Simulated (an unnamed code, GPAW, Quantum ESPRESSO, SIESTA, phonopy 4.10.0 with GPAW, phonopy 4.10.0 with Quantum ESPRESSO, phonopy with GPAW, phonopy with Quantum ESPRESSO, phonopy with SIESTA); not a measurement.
**K3SI (Pm-3m): modes at Γ in several programs**

Wanted: relaxed cell and Γ modes of K3SI (Pm-3m), from more than one program.

Calculated with Quantum ESPRESSO 7.5; DFT LDA, scalar-relativistic, plane waves, PseudoDojo norm-conserving pseudopotentials (first level).

Most raw output is cut from this account.

The structure was built from a prototype and need not be the compound's stable phase.

### Step 1. Starting point

It takes space group Pm-3m (No. 221, cubic). The conventional cell has a = 6.569 Å, b = 6.569 Å, c = 6.569 Å, α = 90.00°, β = 90.00°, γ = 90.00°. Nearest to I lie 12 K at 4.64 Å. Nearest to S lie 6 K at 3.28 Å. K has 2 S at 3.28 Å nearest. Farther neighbours and most contacts between anions are not listed.

### Step 2. A probe with smearing

A cheap run with smearing and empty bands tells whether the crystal has a gap, which sets the smearing width and the k meshes later on.

This step: DFT LDA, scalar-relativistic, plane waves, PAW; PAW set soft_1 (unnamed code).

input.yaml reads:

```yaml
crystal:
  lattice:
    - [6.5688, 0.0, 0.0]
    - [0.0, 6.5688, 0.0]
    - [0.0, 0.0, 6.5688]
  atoms:
    - { symbol: I, position: [0.0, 0.0, 0.0] }
    - { symbol: S, position: [0.5, 0.5, 0.5] }
    - { symbol: K, position: [0.5, 0.5, 0.0] }
    - { symbol: K, position: [0.5, 0.0, 0.5] }
    - { symbol: K, position: [0.0, 0.5, 0.5] }
kpoints:
  mp_grid: { grid: [4, 4, 4] }
hamiltonian:
  xc: lda
  pseudopotentials: { kind: paw, paw: { folder: soft_1 }, xc_functional: pbe }
scf:
  occupations: { method: gaussian, width: 0.1 }
output:
  forces: true
  stress: true
  eigenvalues: true
```

The run is started by

```sh
$ dft run input.yaml --threads 4 --pin off --max-ram 9216MiB --backend cpu --events-out ev --progress --plain --runs-dir out
```

The job ended after 2.8 s (4 threads of Arm Neoverse N1, shared host; peak memory 0.53 GiB; 10 s of CPU time).

Numbers from this step:

| Item | Value |
| --- | --- |
| pressure | -2.573 GPa |
| gap on the k-mesh | 1.359 eV |
| volume per atom | 56.69 Å³ |

A gap of 1.4 eV opens on this mesh, so the crystal is taken as an insulator; the start stands at -2.6 GPa.

### Step 3. The level's own cell, Quantum ESPRESSO LDA

A level has its own equilibrium cell, which is sought here; levels that aren't relaxed below take the first one's cell. Plane waves with PseudoDojo NC potentials: the basis doesn't move with the atoms and converges with the cutoff.

This step: DFT LDA, scalar-relativistic, plane waves, PseudoDojo norm-conserving pseudopotentials (Quantum ESPRESSO 7.5).

relax.py reads:

```python
import os
import numpy as np
from ase.io import read, write
from ase.calculators.espresso import Espresso, EspressoProfile
from ase.constraints import FixSymmetry
from ase.optimize import BFGS
from ase.filters import FrechetCellFilter

def calculator(label):
    return Espresso(profile=EspressoProfile(command='mpirun -n 4 pw.x -nk 4', pseudo_dir=os.path.abspath('pseudo')), directory=label,
                    pseudopotentials={'I': 'I.upf', 'S': 'S.upf', 'K': 'K.upf'}, kpts=(4, 4, 4),
                    input_data=dict(ecutwfc=75.0, ecutrho=300.0, occupations='smearing', smearing='gaussian', degauss=0.002, conv_thr=1e-10,
                                    mixing_beta=0.7, electron_maxstep=200, tprnfor=True, tstress=True))

atoms = read('POSCAR')
atoms.set_constraint(FixSymmetry(atoms, symprec=1e-3))
atoms.calc = calculator('relax')
opt = BFGS(FrechetCellFilter(atoms), trajectory='relax.traj')
if not opt.run(fmax=0.002, steps=80):
    raise RuntimeError('relaxation not converged')
print('cell', atoms.cell.cellpar().round(4), 'volume per atom', round(atoms.get_volume() / len(atoms), 4))
```

POSCAR reads:

```
I  S  K 
 1.0000000000000000
     6.5688000000000004    0.0000000000000000    0.0000000000000000
     0.0000000000000000    6.5688000000000004    0.0000000000000000
     0.0000000000000000    0.0000000000000000    6.5688000000000004
 I   S   K  
   1   1   3
Direct
  0.0000000000000000  0.0000000000000000  0.0000000000000000
  0.5000000000000000  0.5000000000000000  0.5000000000000000
  0.5000000000000000  0.5000000000000000  0.0000000000000000
  0.5000000000000000  0.0000000000000000  0.5000000000000000
  0.0000000000000000  0.5000000000000000  0.5000000000000000
```

The run is started by

```sh
$ python relax.py
```

Relaxation path:

```tsv
step	energy less that of the first step (eV)	volume (Å³)
1	0.0000	283.44
2	-0.0354	281.23
3	-0.5201	249.43
4	-0.8599	221.22
5	-0.9953	196.21
6	-0.9954	195.26
7	-0.9955	195.40
```

```tsv
conventional cell, symmetrised	before	after	change
a (Å)	6.569	5.803	-11.7 %
b (Å)	6.569	5.803	-11.7 %
c (Å)	6.569	5.803	-11.7 %
volume (Å³/atom)	56.69	39.08	-31.1 %
```

Final coordinates:

```xyz
5
Lattice="5.8029 0.0000 0.0000 0.0000 5.8029 0.0000 0.0000 0.0000 5.8029" Properties=species:S:1:pos:R:3 pbc="T T T"
I     0.0000    0.0000    0.0000
S     2.9014    2.9014    2.9014
K     2.9014    2.9014    0.0000
K     2.9014    0.0000    2.9014
K     0.0000    2.9014    2.9014
```

Worked out from the results:

| Quantity | Value |
| --- | --- |
| volume per atom | 39.08 Å³ |

The cutoff is raised for this step, since the stress converges more slowly than the forces and a low one would shrink the cell.

### Step 4. Displaced cells, Quantum ESPRESSO LDA (own cell)

At the zone centre all cells move alike, so single atoms of the unit cell are moved, by 0.02 Å along the few directions that symmetry leaves unlike.

forces.py reads:

```python
import os
import numpy as np
from ase.io import read, write
from ase.calculators.espresso import Espresso, EspressoProfile
from glob import glob

def calculator(label):
    return Espresso(profile=EspressoProfile(command='mpirun -n 4 pw.x -nk 4', pseudo_dir=os.path.abspath('pseudo')), directory=label,
                    pseudopotentials={'I': 'I.upf', 'S': 'S.upf', 'K': 'K.upf'}, kpts=(4, 4, 4),
                    input_data=dict(ecutwfc=64.0, ecutrho=256.0, occupations='smearing', smearing='gaussian', degauss=0.002, conv_thr=1e-10,
                                    mixing_beta=0.7, electron_maxstep=200, tprnfor=True, tstress=False))

forces = []
for name in sorted(glob('POSCAR-*')):
    atoms = read(name, format='vasp')
    atoms.calc = calculator(name.replace('POSCAR', 'disp'))
    forces.append(atoms.get_forces())
    print(name, 'energy', round(atoms.get_potential_energy(), 6), 'eV  largest force', round(float(abs(forces[-1]).max()), 5), 'eV/A', flush=True)
np.save('forces.npy', np.array(forces))
```

POSCAR reads:

```
I  S  K 
 1.0000000000000000
     5.8028815000000025    0.0000000000000000    0.0000000000000000
     0.0000000000000000    5.8028815000000025    0.0000000000000000
     0.0000000000000000    0.0000000000000000    5.8028815000000025
 I   S   K  
   1   1   3
Direct
  0.0000000000000000  0.0000000000000000  0.0000000000000000
  0.5000000000000000  0.5000000000000000  0.5000000000000000
  0.5000000000000000  0.5000000000000000  0.0000000000000000
  0.5000000000000000  0.0000000000000000  0.5000000000000000
  0.0000000000000000  0.5000000000000000  0.5000000000000000
```

displace.py reads:

```python
import phonopy
from phonopy.interface.calculator import read_crystal_structure, write_supercells_with_displacements

cell, info = read_crystal_structure('POSCAR', interface_mode='vasp')
ph = phonopy.Phonopy(cell, supercell_matrix=[1, 1, 1], primitive_matrix='P')
ph.generate_displacements(distance=0.02)
write_supercells_with_displacements('vasp', ph.supercell, ph.supercells_with_displacements)
ph.save('phonopy_disp.yaml')
print(len(ph.supercells_with_displacements), 'displaced supercells of', len(ph.supercell), 'atoms')
```

The run is started by

```sh
$ python displace.py
$ python forces.py
```

The largest force components lie between 0.0061 and 0.084 eV/Å.

### Step 5. Force constants by phonopy, Quantum ESPRESSO LDA (own cell)

Forces over shifts give the constants, symmetry fills in the rest, and the drift of the forces is removed so that the acoustic modes vanish at Γ.

phonons.py reads:

```python
import numpy as np
import phonopy

ph = phonopy.load('phonopy_disp.yaml', produce_fc=False, is_nac=False)
f = np.load('forces.npy')
ph.forces = f - f.mean(axis=1, keepdims=True)
ph.produce_force_constants()
ph.symmetrize_force_constants()
ph.run_qpoints([[0, 0, 0]])
print('THz', np.round(ph.qpoints.frequencies[0], 3))
ph.set_irreps([0, 0, 0], degeneracy_tolerance=0.05)
ph.show_irreps()
```

The run is started by

```sh
$ python phonons.py
```

Numbers from this step:

| Quantity | Value |
| --- | --- |
| highest optical zone-centre mode (no LO-TO term) | 258.6 cm⁻¹ |
| lowest optical zone-centre mode | -34.16 cm⁻¹ |

No LO-TO term; unit eigenvectors of the mass-weighted matrix. The modes at Γ (shares of kinetic energy by element, %) (negative means imaginary):

```tsv
mode	frequency (cm⁻¹)	symmetry	I %	S %	K %
1	-34.2	T1u	45	0	54
2	-34.2	T1u	45	0	54
3	-34.2	T1u	45	0	54
4	-27.6	T2u	0	0	100
5	-27.6	T2u	0	0	100
6	-27.6	T2u	0	0	100
7	0.0	T1u	46	12	42
8	0.0	T1u	46	12	42
9	0.0	T1u	46	12	42
10	80.5	T1u	9	38	53
11	80.5	T1u	9	38	53
12	80.5	T1u	9	38	53
13	258.6	T1u	0	50	50
14	258.6	T1u	0	50	50
15	258.6	T1u	0	50	50
```

Displacements in mode 1 (-34.2 cm⁻¹), the largest set to 1:
```
I1  -0.18  0.02  0.73
S2   0.03  0.00 -0.14
K3   0.24 -0.02 -0.24
K4   0.24 -0.01 -1.00
K5   0.06 -0.02 -1.00
```

Displacements in mode 13 (258.6 cm⁻¹), the largest set to 1:
```
I1   0.00  0.00  0.00
S2   0.00 -1.00  0.06
K3   0.00 -0.05 -0.05
K4   0.00  0.91  0.00
K5   0.00 -0.05  0.00
```

The lowest optical mode at Γ is imaginary, 34i cm⁻¹.

### Step 6. Relaxing the cell, GPAW LDA

A level has its own equilibrium cell, which is sought here; levels that aren't relaxed below take the first one's cell. Plane waves don't move with the atoms and converge with the cutoff; the PAW setups add fixed atomic parts.

This step: DFT LDA, scalar-relativistic, plane waves, GPAW PAW setups (GPAW 26.7.0).

relax.py reads:

```python
import os
import numpy as np
from ase.io import read, write
from gpaw import GPAW, PW, FermiDirac
from ase.constraints import FixSymmetry
from ase.optimize import BFGS
from ase.filters import FrechetCellFilter

def calculator(label):
    return GPAW(mode=PW(650), xc='LDA', kpts={'size': (4, 4, 4), 'gamma': True}, occupations=FermiDirac(0.01),
                convergence={'forces': 1e-4, 'density': 1e-7}, maxiter=200, txt=label + '.txt')

atoms = read('POSCAR')
atoms.set_constraint(FixSymmetry(atoms, symprec=1e-3))
atoms.calc = calculator('relax')
opt = BFGS(FrechetCellFilter(atoms), trajectory='relax.traj')
if not opt.run(fmax=0.002, steps=80):
    raise RuntimeError('relaxation not converged')
print('cell', atoms.cell.cellpar().round(4), 'volume per atom', round(atoms.get_volume() / len(atoms), 4))
```

POSCAR is that of step 4.

The run is started by

```sh
$ mpirun -n 4 gpaw python relax.py
```

Little changed from the start: no atom moved by 0.005 Å and no cell edge by 0.1 %.

Its volume is that of the first level within 0.05 %. The cutoff is raised for this step, since the stress converges more slowly than the forces and a low one would shrink the cell.

### Step 7. Forces on displaced atoms, GPAW LDA (own cell)

forces.py reads:

```python
import os
import numpy as np
from ase.io import read, write
from gpaw import GPAW, PW, FermiDirac
from glob import glob
from ase.parallel import parprint, world

def calculator(label):
    return GPAW(mode=PW(500), xc='LDA', kpts={'size': (4, 4, 4), 'gamma': True}, occupations=FermiDirac(0.01),
                convergence={'forces': 1e-4, 'density': 1e-7}, maxiter=200, txt=label + '.txt')

forces = []
for name in sorted(glob('POSCAR-*')):
    atoms = read(name, format='vasp')
    atoms.calc = calculator(name.replace('POSCAR', 'disp'))
    forces.append(atoms.get_forces())
    parprint(name, 'energy', round(atoms.get_potential_energy(), 6), 'eV  largest force', round(float(abs(forces[-1]).max()), 5), 'eV/A', flush=True)
if world.rank == 0:
    np.save('forces.npy', np.array(forces))
```

POSCAR is that of step 6.

displace.py is that of step 4.

The run is started by

```sh
$ python displace.py
$ mpirun -n 4 gpaw python forces.py
```

Worked out from the results:

| Item | Value |
| --- | --- |
| net force left over, by displaced cell | 0, 3.00e-5, 5.00e-5 eV/Å |

The largest force components lie between 0.0062 and 0.084 eV/Å.

### Step 8. From forces to phonons, GPAW LDA (own cell)

phonons.py is that of step 5.

The run is started by

```sh
$ python phonons.py
```

Numbers from this step:

```
highest optical zone-centre mode (no LO-TO term) : 258.8 cm⁻¹
lowest optical zone-centre mode                  : -34.35 cm⁻¹
```

No LO-TO term; unit eigenvectors of the mass-weighted matrix. The modes at Γ (shares of kinetic energy by element, %) (negative means imaginary):

```tsv
mode	frequency (cm⁻¹)	symmetry	I %	S %	K %
1	-34.4	T1u	45	0	54
2	-34.4	T1u	45	0	54
3	-34.4	T1u	45	0	54
4	-27.8	T2u	0	0	100
5	-27.8	T2u	0	0	100
6	-27.8	T2u	0	0	100
7	0.0	T1u	46	12	42
8	0.0	T1u	46	12	42
9	0.0	T1u	46	12	42
10	80.4	T1u	9	38	53
11	80.4	T1u	9	38	53
12	80.4	T1u	9	38	53
13	258.8	T1u	0	50	50
14	258.8	T1u	0	50	50
15	258.8	T1u	0	50	50
```

The highest optical mode goes from 258.6 cm⁻¹ in the first level to 258.8 cm⁻¹ in its own cell, of the same volume.

### Step 9. The two compared: Quantum ESPRESSO LDA PseudoDojo 64 (own cell) and GPAW LDA 500 (own cell)

Modes are matched by rank at each shared wavevector, so modes of unlike symmetry can be paired where their order differs.

Worked out from the results:

| Quantity | Value |
| --- | --- |
| root-mean-square difference | 0.18 cm⁻¹ |
| largest difference | 0.22 cm⁻¹ |

Mode numbers are those of the first run; the acoustic modes at Γ are left out. Frequencies side by side, by row:

```tsv
q (reciprocal lattice)	mode	Quantum ESPRESSO LDA PseudoDojo 64 (own cell) (cm⁻¹)	GPAW LDA 500 (own cell) (cm⁻¹)
0 0 0	1	-34.16	-34.35
0 0 0	2	-34.16	-34.35
0 0 0	3	-34.16	-34.35
0 0 0	4	-27.63	-27.8
0 0 0	5	-27.63	-27.8
0 0 0	6	-27.63	-27.8
0 0 0	10	80.48	80.36
0 0 0	11	80.48	80.36
0 0 0	12	80.48	80.36
0 0 0	13	258.6	258.8
0 0 0	14	258.6	258.8
0 0 0	15	258.6	258.8
```

The largest difference on the solved modes is 0.22 cm⁻¹, 0.085 % of the first level's highest frequency.

### Step 10. The level's own cell, SIESTA LDA DZP

A level has its own equilibrium cell, which is sought here; levels that aren't relaxed below take the first one's cell. Strictly confined atomic orbitals (DZP) keep the basis small; forces then carry an error of the basis and a ripple from the real-space grid.

This step: DFT LDA, numerical atomic orbitals (DZP), PseudoDojo norm-conserving pseudopotentials converted to PSML (SIESTA 5.4.2).

relax.py reads:

```python
import os
import numpy as np
from ase.io import read, write
from ase.units import Rydberg
from ase.calculators.siesta import Siesta
from ase.calculators.siesta.parameters import Species
from ase.constraints import FixSymmetry
from ase.optimize import BFGS
from ase.filters import FrechetCellFilter

def calculator(label):
    return Siesta(label='siesta', directory=label, command='mpirun -n 4 siesta < PREFIX.fdf > PREFIX.out', xc='PW92', basis_set='DZP',
                  energy_shift=0.005 * Rydberg, mesh_cutoff=800 * Rydberg, spin='non-polarized', pseudo_path=os.path.abspath('pseudo'), symlink_pseudos=True,
                  species=[Species(symbol=e, basis_set='DZP', pseudopotential=e + '.psml') for e in ['I', 'S', 'K']],
                  fdf_arguments={'kgrid.MonkhorstPack': ['4 0 0 0.0', '0 4 0 0.0', '0 0 4 0.0'], 'SCF.DM.Tolerance': 1e-6, 'MaxSCFIterations': 200, 'SCF.MustConverge': True,
                                 'ElectronicTemperature': '0.01 eV', 'SCF.Mixer.Weight': 0.2, 'SCF.Mixer.History': 8, 'Diag.ParallelOverK': True,
                                 'Grid.CellSampling': ['0.5 0.5 0.0', '0.5 0.0 0.5', '0.0 0.5 0.5']})

atoms = read('POSCAR')
atoms.set_constraint(FixSymmetry(atoms, symprec=1e-3))
atoms.calc = calculator('relax')
opt = BFGS(FrechetCellFilter(atoms), trajectory='relax.traj')
if not opt.run(fmax=0.002, steps=80):
    raise RuntimeError('relaxation not converged')
print('cell', atoms.cell.cellpar().round(4), 'volume per atom', round(atoms.get_volume() / len(atoms), 4))
```

POSCAR is that of step 7.

The run is started by

```sh
$ python relax.py
```

Step by step:

```tsv
step	energy less that of the first step (eV)	volume (Å³)
1	0.0000	195.40
2	-0.0022	195.79
3	-0.0288	204.88
4	-0.0290	205.88
```

```tsv
conventional cell, symmetrised	before	after	change
a (Å)	5.803	5.905	+1.8 %
b (Å)	5.803	5.905	+1.8 %
c (Å)	5.803	5.905	+1.8 %
volume (Å³/atom)	39.08	41.18	+5.4 %
```

The relaxed structure:

```
I S K
1.0
     5.90475    0.00000    0.00000
     0.00000    5.90475    0.00000
     0.00000    0.00000    5.90475
I S K
1 1 3
Cartesian
  0.0000 0.0000 0.0000
  2.9524 2.9524 2.9524
  2.9524 2.9524 0.0000
  2.9524 0.0000 2.9524
  0.0000 2.9524 2.9524
```

Numbers from this step:

```
volume per atom : 41.18 Å³
```

Its volume is 5.4 % above that of the first level, more than one functional should allow: the basis or the potentials of one of the two are at fault.

(Part 1 of 2 ends here.)

[Host names and launcher messages were left out of these logs when they were recorded.]

[Logs are printed without paths, hosts, clocks, repeated set-up lines and the standing remarks that a program may print on its own settings, such as how far it seeks lower states.]

[Hosts, paths, dates, database ids (printed as entryN), source tags and the programs' standing remarks are cut or masked in the printed files.]
